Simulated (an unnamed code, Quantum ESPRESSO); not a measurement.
# Complex bands of SrTiO3, cubic perovskite type, lattice constant set to 3.881 Å, part 2 of 4

How good a tunnel barrier is SrTiO3, cubic perovskite type, lattice constant set to 3.881 Å?

Quantum ESPRESSO 7.5; plane-wave DFT, LDA, GBRV ultrasoft pseudopotentials; cross-check by the unnamed code with PAW datasets.

So far. Step 2 (Self-consistent run): The run needed 11 iterations to bring the estimated error under 1e-09 Ry.

### Step 3. Complex band structure

Level of this step: complex band structure by pwcond; plane-wave DFT, LDA, GBRV ultrasoft pseudopotentials (Quantum ESPRESSO).

ikind = 0 solves one period of the crystal for all kz, real and complex, at each energy and k across. ewind and epsproj trim the two-dimensional plane-wave basis; nz1 sets the subslabs.

Contents of cbs.in:

```
&inputcond
  outdir = './out'
  prefixl = 'scf'
  band_file = 'cbs'
  ikind = 0
  ewind = 4.0
  epsproj = 1e-05
  nz1 = 7
  energy0 = 4.93
  denergy = -0.17
/
4
  0.00000000 0.00000000 1.00000000
  0.50000000 0.00000000 1.00000000
  0.50000000 0.50000000 1.00000000
  0.25000000 0.00000000 1.00000000
42
```

The run is started by

```bash
$ OMP_NUM_THREADS=1 mpirun -n 2 pwcond.x -in cbs.in > cbs.out
```

Log:

```text
[banner, memory and clock lines left out]
Program PWCOND v.7.5 starts

          URL

     ./out/scf.save/

     IMPORTANT: XC functional enforced from input :
     Exchange-correlation= PZ
                           (   1   1   0   0   0   0   0)
     Any further DFT definition will be discarded
     Please, verify this is what you really want

     Check: negative core charge=   -0.000005

     negative rho (up, down):  6.410E-02 0.000E+00
     Reading collected, re-writing distributed wavefunctions

===== INPUT FILE containing the left lead =====

     GEOMETRY:

     lattice parameter (alat)  =       7.3340  a.u.
     the volume                =     394.4823 (a.u.)^3
     the cross section         =      53.7880 (a.u.)^2
     l of the unit cell        =       1.0000 (alat)
     number of atoms/cell      =            5
     number of atomic types    =            3

     crystal axes: (cart. coord. in units of alat)
               a(1) = (  1.0000  0.0000  0.0000 )
               a(2) = (  0.0000  1.0000  0.0000 )
               a(3) = (  0.0000  0.0000  1.0000 )

   Cartesian axes

     site n.     atom                  positions (alat units)
          1        Sr     tau(  1)=(  0.0000  0.0000  1.0000  )
          2        O      tau(  2)=(  0.5000  0.5000  1.0000  )
          3        Ti     tau(  3)=(  0.5000  0.5000  0.5000  )
          4        O      tau(  4)=(  0.5000  0.0000  0.5000  )
          5        O      tau(  5)=(  0.0000  0.5000  0.5000  )

     nr1s                      =           30
     nr2s                      =           30
     nr3s                      =           30
     nr1sx                     =           30
     nr2sx                     =           30
     nr3sx                     =           30
     nr1                       =           36
     nr2                       =           36
     nr3                       =           36
     nr1x                      =           36
     nr2x                      =           36
     nr3x                      =           36

 _______________________________
  Radii of nonlocal spheres:

     type       ibeta     ang. mom.          radius (alat units)
       Sr         1         0                    0.2321
       Sr         2         0                    0.2321
       Sr         3         1                    0.2321
       Sr         4         1                    0.2321
       Sr         5         2                    0.2321
       Sr         6         2                    0.2321
       O          1         0                    0.1708
       O          2         0                    0.1708
       O          3         1                    0.1708
       O          4         1                    0.1708
       O          5         2                    0.1708
       Ti         1         0                    0.2494
       Ti         2         0                    0.2494
       Ti         3         1                    0.2494
       Ti         4         1                    0.2494
       Ti         5         2                    0.2494
       Ti         6         2                    0.2494
----- General information -----

----- Complex band structure calculation -----

     nrx                       =           30
     nry                       =           30
     nz1                       =            7

     energy0               =         4.9E+00
     denergy               =        -1.7E-01
     nenergy               =         42
     ecut2d                =         4.0E+01
     ewind                 =         4.0E+00
     epsproj               =         1.0E-05

     number of k_|| points=    4
                       cryst. coord.
        k(    1) = (   0.0000000   0.0000000), wk =   0.2500000
        k(    2) = (   0.5000000   0.0000000), wk =   0.2500000
        k(    3) = (   0.5000000   0.5000000), wk =   0.2500000
        k(    4) = (   0.2500000   0.0000000), wk =   0.2500000
----- Information about left lead -----

     nocros                   =           31
     noins                    =           44
     norb                     =          106
     norbf                    =          106
     nrz                      =           30

      iorb      type   ibeta   ang. mom.   m       position (alat)
        1        1       1        0        1   taunew(   1)=(  0.0000  0.0000  0.0000)
        2        1       2        0        1   taunew(   2)=(  0.0000  0.0000  0.0000)
        3        1       3        1        1   taunew(   3)=(  0.0000  0.0000  0.0000)
        4        1       3        1        2   taunew(   4)=(  0.0000  0.0000  0.0000)
        5        1       3        1        3   taunew(   5)=(  0.0000  0.0000  0.0000)
        6        1       4        1        1   taunew(   6)=(  0.0000  0.0000  0.0000)
        7        1       4        1        2   taunew(   7)=(  0.0000  0.0000  0.0000)
        8        1       4        1        3   taunew(   8)=(  0.0000  0.0000  0.0000)
        9        1       5        2        1   taunew(   9)=(  0.0000  0.0000  0.0000)
       10        1       5        2        2   taunew(  10)=(  0.0000  0.0000  0.0000)
       11        1       5        2        3   taunew(  11)=(  0.0000  0.0000  0.0000)
       12        1       5        2        4   taunew(  12)=(  0.0000  0.0000  0.0000)
       13        1       5        2        5   taunew(  13)=(  0.0000  0.0000  0.0000)
       14        1       6        2        1   taunew(  14)=(  0.0000  0.0000  0.0000)
       15        1       6        2        2   taunew(  15)=(  0.0000  0.0000  0.0000)
       16        1       6        2        3   taunew(  16)=(  0.0000  0.0000  0.0000)
       17        1       6        2        4   taunew(  17)=(  0.0000  0.0000  0.0000)
       18        1       6        2        5   taunew(  18)=(  0.0000  0.0000  0.0000)
       19        2       1        0        1   taunew(  19)=(  0.5000  0.5000  0.0000)
       20        2       2        0        1   taunew(  20)=(  0.5000  0.5000  0.0000)
       21        2       3        1        1   taunew(  21)=(  0.5000  0.5000  0.0000)
       22        2       3        1        2   taunew(  22)=(  0.5000  0.5000  0.0000)
       23        2       3        1        3   taunew(  23)=(  0.5000  0.5000  0.0000)
       24        2       4        1        1   taunew(  24)=(  0.5000  0.5000  0.0000)
       25        2       4        1        2   taunew(  25)=(  0.5000  0.5000  0.0000)
       26        2       4        1        3   taunew(  26)=(  0.5000  0.5000  0.0000)
       27        2       5        2        1   taunew(  27)=(  0.5000  0.5000  0.0000)
       28        2       5        2        2   taunew(  28)=(  0.5000  0.5000  0.0000)
[...]
32        3       1        0        1   taunew(  32)=(  0.5000  0.5000  0.5000)
       33        3       2        0        1   taunew(  33)=(  0.5000  0.5000  0.5000)
       34        3       3        1        1   taunew(  34)=(  0.5000  0.5000  0.5000)
       35        3       3        1        2   taunew(  35)=(  0.5000  0.5000  0.5000)
       36        3       3        1        3   taunew(  36)=(  0.5000  0.5000  0.5000)
       37        3       4        1        1   taunew(  37)=(  0.5000  0.5000  0.5000)
       38        3       4        1        2   taunew(  38)=(  0.5000  0.5000  0.5000)
       39        3       4        1        3   taunew(  39)=(  0.5000  0.5000  0.5000)
       40        3       5        2        1   taunew(  40)=(  0.5000  0.5000  0.5000)
       41        3       5        2        2   taunew(  41)=(  0.5000  0.5000  0.5000)
       42        3       5        2        3   taunew(  42)=(  0.5000  0.5000  0.5000)
       43        3       5        2        4   taunew(  43)=(  0.5000  0.5000  0.5000)
       44        3       5        2        5   taunew(  44)=(  0.5000  0.5000  0.5000)
       45        3       6        2        1   taunew(  45)=(  0.5000  0.5000  0.5000)
       46        3       6        2        2   taunew(  46)=(  0.5000  0.5000  0.5000)
       47        3       6        2        3   taunew(  47)=(  0.5000  0.5000  0.5000)
       48        3       6        2        4   taunew(  48)=(  0.5000  0.5000  0.5000)
       49        3       6        2        5   taunew(  49)=(  0.5000  0.5000  0.5000)
       50        2       1        0        1   taunew(  50)=(  0.5000  0.0000  0.5000)
       51        2       2        0        1   taunew(  51)=(  0.5000  0.0000  0.5000)
       52        2       3        1        1   taunew(  52)=(  0.5000  0.0000  0.5000)
       53        2       3        1        2   taunew(  53)=(  0.5000  0.0000  0.5000)
       54        2       3        1        3   taunew(  54)=(  0.5000  0.0000  0.5000)
       55        2       4        1        1   taunew(  55)=(  0.5000  0.0000  0.5000)
       56        2       4        1        2   taunew(  56)=(  0.5000  0.0000  0.5000)
       57        2       4        1        3   taunew(  57)=(  0.5000  0.0000  0.5000)
       58        2       5        2        1   taunew(  58)=(  0.5000  0.0000  0.5000)
       59        2       5        2        2   taunew(  59)=(  0.5000  0.0000  0.5000)
       60        2       5        2        3   taunew(  60)=(  0.5000  0.0000  0.5000)
       61        2       5        2        4   taunew(  61)=(  0.5000  0.0000  0.5000)
       62        2       5        2        5   taunew(  62)=(  0.5000  0.0000  0.5000)
       63        2       1        0        1   taunew(  63)=(  0.0000  0.5000  0.5000)
       64        2       2        0        1   taunew(  64)=(  0.0000  0.5000  0.5000)
       65        2       3        1        1   taunew(  65)=(  0.0000  0.5000  0.5000)
       66        2       3        1        2   taunew(  66)=(  0.0000  0.5000  0.5000)
       67        2       3        1        3   taunew(  67)=(  0.0000  0.5000  0.5000)
       68        2       4        1        1   taunew(  68)=(  0.0000  0.5000  0.5000)
       69        2       4        1        2   taunew(  69)=(  0.0000  0.5000  0.5000)
       70        2       4        1        3   taunew(  70)=(  0.0000  0.5000  0.5000)
       71        2       5        2        1   taunew(  71)=(  0.0000  0.5000  0.5000)
       72        2       5        2        2   taunew(  72)=(  0.0000  0.5000  0.5000)
       73        2       5        2        3   taunew(  73)=(  0.0000  0.5000  0.5000)
       74        2       5        2        4   taunew(  74)=(  0.0000  0.5000  0.5000)
       75        2       5        2        5   taunew(  75)=(  0.0000  0.5000  0.5000)
       76        1       1        0        1   taunew(  76)=(  0.0000  0.0000  1.0000)
       77        1       2        0        1   taunew(  77)=(  0.0000  0.0000  1.0000)
       78        1       3        1        1   taunew(  78)=(  0.0000  0.0000  1.0000)
       79        1       3        1        2   taunew(  79)=(  0.0000  0.0000  1.0000)
       80        1       3        1        3   taunew(  80)=(  0.0000  0.0000  1.0000)
       81        1       4        1        1   taunew(  81)=(  0.0000  0.0000  1.0000)
       82        1       4        1        2   taunew(  82)=(  0.0000  0.0000  1.0000)
       83        1       4        1        3   taunew(  83)=(  0.0000  0.0000  1.0000)
       84        1       5        2        1   taunew(  84)=(  0.0000  0.0000  1.0000)
       85        1       5        2        2   taunew(  85)=(  0.0000  0.0000  1.0000)
       86        1       5        2        3   taunew(  86)=(  0.0000  0.0000  1.0000)
       87        1       5        2        4   taunew(  87)=(  0.0000  0.0000  1.0000)
       88        1       5        2        5   taunew(  88)=(  0.0000  0.0000  1.0000)
       89        1       6        2        1   taunew(  89)=(  0.0000  0.0000  1.0000)
       90        1       6        2        2   taunew(  90)=(  0.0000  0.0000  1.0000)
       91        1       6        2        3   taunew(  91)=(  0.0000  0.0000  1.0000)
       92        1       6        2        4   taunew(  92)=(  0.0000  0.0000  1.0000)
       93        1       6        2        5   taunew(  93)=(  0.0000  0.0000  1.0000)
       94        2       1        0        1   taunew(  94)=(  0.5000  0.5000  1.0000)
       95        2       2        0        1   taunew(  95)=(  0.5000  0.5000  1.0000)
       96        2       3        1        1   taunew(  96)=(  0.5000  0.5000  1.0000)
       97        2       3        1        2   taunew(  97)=(  0.5000  0.5000  1.0000)
       98        2       3        1        3   taunew(  98)=(  0.5000  0.5000  1.0000)
       99        2       4        1        1   taunew(  99)=(  0.5000  0.5000  1.0000)
      100        2       4        1        2   taunew( 100)=(  0.5000  0.5000  1.0000)
      101        2       4        1        3   taunew( 101)=(  0.5000  0.5000  1.0000)
      102        2       5        2        1   taunew( 102)=(  0.5000  0.5000  1.0000)
      103        2       5        2        2   taunew( 103)=(  0.5000  0.5000  1.0000)
      104        2       5        2        3   taunew( 104)=(  0.5000  0.5000  1.0000)
      105        2       5        2        4   taunew( 105)=(  0.5000  0.5000  1.0000)
      106        2       5        2        5   taunew( 106)=(  0.5000  0.5000  1.0000)
 ngper, shell number =          177          27
 ngper, n2d =          177         117
---  E-Ef =    4.9300000  k =    0.0000000   0.0000000
---  ie =          1  ik =          1
 Nchannels of the left tip =            1
 Right moving states:
   k1(2pi/a)   k2(2pi/a)   E-Ef (eV)
   0.1167219  -0.0000000   4.9300000
 Left moving states:
   k1(2pi/a)   k2(2pi/a)   E-Ef (eV)
  -0.1167219  -0.0000000   4.9300000

---  E-Ef =    4.7600000  k =    0.0000000   0.0000000
---  ie =          2  ik =          1
 Nchannels of the left tip =            1
 Right moving states:
   k1(2pi/a)   k2(2pi/a)   E-Ef (eV)
   0.0868439   0.0000000   4.7600000
 Left moving states:
   k1(2pi/a)   k2(2pi/a)   E-Ef (eV)
  -0.0868439   0.0000000   4.7600000
[... further energies and points left out ...]
---  E-Ef =   -1.8700000  k =    0.2500000   0.0000000
---  ie =         41  ik =          4
 Nchannels of the left tip =            1
 Right moving states:
   k1(2pi/a)   k2(2pi/a)   E-Ef (eV)
  -0.3266904  -0.0000000  -1.8700000
 Left moving states:
   k1(2pi/a)   k2(2pi/a)   E-Ef (eV)
   0.3266904  -0.0000000  -1.8700000

---  E-Ef =   -2.0400000  k =    0.2500000   0.0000000
---  ie =         42  ik =          4
 Nchannels of the left tip =            2
 Right moving states:
   k1(2pi/a)   k2(2pi/a)   E-Ef (eV)
  -0.0412295   0.0000000  -2.0400000
  -0.1448122   0.0000000  -2.0400000
 Left moving states:
   k1(2pi/a)   k2(2pi/a)   E-Ef (eV)
   0.0412295   0.0000000  -2.0400000
   0.1448122   0.0000000  -2.0400000

Note: The following floating-point exceptions are signalling: IEEE_UNDERFLOW_FLAG IEEE_DENORMAL
Note: The following floating-point exceptions are signalling: IEEE_UNDERFLOW_FLAG IEEE_DENORMAL
```

Hardware: 2 MPI ranks of Intel Xeon Platinum 8559C (Emerald Rapids), shared host.

This step gave:

```
peak of the smallest κ at the zone centre : 0.242 Å⁻¹
energy of the peak at the zone centre     : 0.85 eV
peak of the smallest κ at (1/2, 0)        : 0.279 Å⁻¹
peak of the smallest κ at (1/2, 1/2)      : 0.345 Å⁻¹
peak of the smallest κ at (1/4, 0)        : 0.268 Å⁻¹
```

K across = (0, 0) in the cell's reciprocal vectors; values within 0.0025 1/Å of each other count once, columns are sorted by size at each energy, a dash where no further value was kept. The Im kz of the slowest decaying states by energy, zero at the highest filled level of the SCF mesh:

```tsv
energy (eV)	decay 1 (Å⁻¹)	decay 2 (Å⁻¹)	decay 3 (Å⁻¹)
-2.04	0.356	0.942	1.12
-1.70	0.41	0.922	1.11
-1.36	0.45	0.894	0.903
-1.02	0.179	0.216	0.481
-0.68	0.295	0.325	0.504
-0.34	0.013	0.386	0.427
0.00	0.148	0.224	0.426
0.34	0.198	0.253	0.452
0.68	0.23	0.252	0.469
1.02	0.232	0.252	0.48
1.36	0.191	0.266	0.484
1.53	0.157	0.271	0.485
1.87	0.276	0.482	0.542
2.21	0.277	0.457	0.475
2.55	0.273	0.464	0.521
2.89	0.264	0.448	0.505
3.23	0.249	0.428	0.486
3.57	0.226	0.402	0.46
3.91	0.078	0.191	0.368
4.25	0.134	0.232	0.32
4.59	0.311	0.352	0.392
4.93	0.217	0.227	0.35
```

K across = (0, 0) in the cell's reciprocal vectors. The Re kz of states that move upwards by energy, zero at the highest filled level of the SCF mesh:

```tsv
energy (eV)	channel 1 (Å⁻¹)	channel 2 (Å⁻¹)	channel 3 (Å⁻¹)	channel 4 (Å⁻¹)
-2.04	-0.670	-0.495	-0.473	-0.473
-1.70	-0.406	-0.403	-0.323	-0.323
-1.36	-0.323	-0.192	-0.161	-0.161
-1.02	-0.247	-	-	-
-0.68	-0.613	-0.613	-0.164	-
-0.34	-0.0639	-0.0639	-	-
0.00	-	-	-	-
0.34	-	-	-	-
0.68	-	-	-	-
1.02	-	-	-	-
1.36	-	-	-	-
1.87	0.0698	0.0698	0.292	-
2.21	0.207	0.207	-	-
2.55	0.301	0.301	-	-
2.89	0.389	0.389	-	-
3.23	0.482	0.482	-	-
3.57	0.592	0.592	-	-
3.91	-	-	-	-
4.25	-	-	-	-
4.59	0.0752	-	-	-
4.93	0.189	-	-	-
```

K across = (1/2, 0) in the cell's reciprocal vectors; values within 0.0025 1/Å of each other count once, columns are sorted by size at each energy, a dash where no further value was kept. Im kz of the slowest decaying states against energy, zero at the highest filled level of the SCF mesh:

```tsv
energy (eV)	decay 1 (Å⁻¹)	decay 2 (Å⁻¹)	decay 3 (Å⁻¹)
-2.04	0.331	0.377	1.11
-1.70	0.235	0.477	1.07
-1.36	0.287	0.471	0.541
-1.02	0.424	0.586	0.607
-0.68	0.069	0.081	0.51
-0.34	0.176	0.218	0.575
0.00	0.174	0.226	0.266
0.34	0.257	0.285	0.439
0.68	0.278	0.285	0.561
1.02	0.269	0.293	0.571
1.36	0.235	0.303	0.572
1.53	0.208	0.306	0.57
1.87	0.118	0.308	0.56
2.21	0.307	0.543	0.706
2.55	0.302	0.519	0.704
2.89	0.292	0.485	0.702
3.23	0.276	0.436	0.703
3.57	0.253	0.356	0.743
3.91	0.07	0.218	0.262
4.25	0.16	0.235	0.418
4.59	0.241	0.317	0.457
4.93	0.334	0.375	0.469
```

K across = (1/2, 1/2) in the cell's reciprocal vectors; values within 0.0025 1/Å of each other count once, columns are sorted by size at each energy, a dash where no further value was kept. The Im kz of the slowest decaying states by energy, zero at the highest filled level of the SCF mesh:

```tsv
energy (eV)	decay 1 (Å⁻¹)	decay 2 (Å⁻¹)	decay 3 (Å⁻¹)
-2.04	0.185	0.557	1.08
-1.70	0.039	0.1	0.591
-1.36	0.159	0.62	1.09
-1.02	0.214	0.645	1.03
-0.68	0.251	0.668	0.903
-0.34	0.279	0.687	1.09
0.00	0.006	0.3	0.705
0.34	0.253	0.316	0.689
0.68	0.328	0.347	0.734
1.02	0.336	0.412	0.746
1.36	0.342	0.461	0.757
1.53	0.344	0.482	0.762
1.87	0.345	0.516	0.771
2.21	0.343	0.544	0.778
2.55	0.339	0.566	0.785
2.89	0.332	0.583	0.683
3.23	0.322	0.556	0.596
3.57	0.308	0.39	0.606
3.91	0.29	0.567	0.614
4.25	0.267	0.285	0.621
4.59	0.042	0.092	0.237
4.93	0.197	0.251	0.493
```

K across = (1/4, 0) in the cell's reciprocal vectors; values within 0.0025 1/Å of each other count once, columns are sorted by size at each energy, a dash where no further value was kept. Table of Im kz of the slowest decaying states by energy, zero at the highest filled level of the SCF mesh:

```tsv
energy (eV)	decay 1 (Å⁻¹)	decay 2 (Å⁻¹)	decay 3 (Å⁻¹)
-2.04	0.295	0.346	0.596
-1.70	0.058	0.243	0.371
-1.36	0.16	0.305	0.395
-1.02	0.057	0.459	0.493
-0.68	0.212	0.529	0.562
-0.34	0.146	0.187	0.367
0.00	0.207	0.249	0.423
0.34	0.244	0.27	0.448
0.68	0.268	0.46	0.659
1.02	0.252	0.285	0.461
1.36	0.214	0.297	0.454
1.53	0.184	0.3	0.447
1.87	0.062	0.305	0.427
2.21	0.308	0.394	0.687
2.55	0.311	0.341	0.685
2.89	0.206	0.354	0.416
3.23	0.255	0.409	0.589
3.57	0.24	0.428	0.644
3.91	0.076	0.209	0.43
4.25	0.154	0.207	0.235
4.59	0.294	0.315	0.4
4.93	0.349	0.368	0.373
```

(Continued in part 3 of 4.)

[Logs are printed without paths, hosts, clocks, repeated set-up lines and the standing remarks that a program may print on its own settings, such as how far it seeks lower states.]

[Hosts, paths, dates, database ids (printed as entryN), source tags and the programs' standing remarks are cut or masked in the printed files.]

[Maps of the electrostatic potential energy from the unnamed code leave out the sawtooth potential of an applied field or a dipole correction, so their vacuum need not be flat; planar profiles and work functions include it.]
